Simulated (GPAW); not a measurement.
Computed results, one entry a study.

```xyz
5
Lattice="4.284 0.000 0.000 -2.142 3.710 0.000 0.000 0.000 21.082" Properties=species:S:1:pos:R:3 subject="Screening of a field by Bi2Te2S quintuple layer monolayer" method="GPAW, PAW setups; slab in vacuum (and 2 further levels or steps)" program="GPAW 26.7.0" settings_of_one_run="mode pw, cutoff 400 eV, PBE, k mesh (9, 9), fermi-dirac smearing, smearing width 0.05 eV, nbands 160, dipole on, probe 4.8 Å, vac 7 Å" cost="10 runs, 29 min in all on 1 thread of Intel Xeon Platinum 8488C (Sapphire Rapids), shared host (the runs of this entry)" notes="The layer’s cell and atoms come from the relaxation; spin-orbit coupling and temperature are left out." work_function_both_faces_fermi_level_placed_in_the_gap_by_the_smearing="4.97 eV" ionisation_energy_from_the_upper_face_highest_filled_level_on_the_mesh="5.53 eV" electron_affinity_from_the_upper_face_lowest_empty_kohn_sham_level_on_the_mesh="4.55 eV" dipole_along_the_normal="-2.5e-4 e Å, near the numerical noise" induced_dipole_per_field="0.827 e Å per V/Å" out_of_plane_polarisability_per_area_alpha_eps_0_a="9.41 Å"
Te    0.000    2.474    7.000
Bi    2.142    1.237    8.785
S     0.000    0.000   10.541
Bi    0.000    2.474   12.297
Te    2.142    1.237   14.082
```

[Logs are printed without paths, hosts, clocks, repeated set-up lines and the standing remarks that a program may print on its own settings, such as how far it seeks lower states.]

[Hosts, paths, dates, database ids (printed as entryN), source tags and the programs' standing remarks are cut or masked in the printed files.]
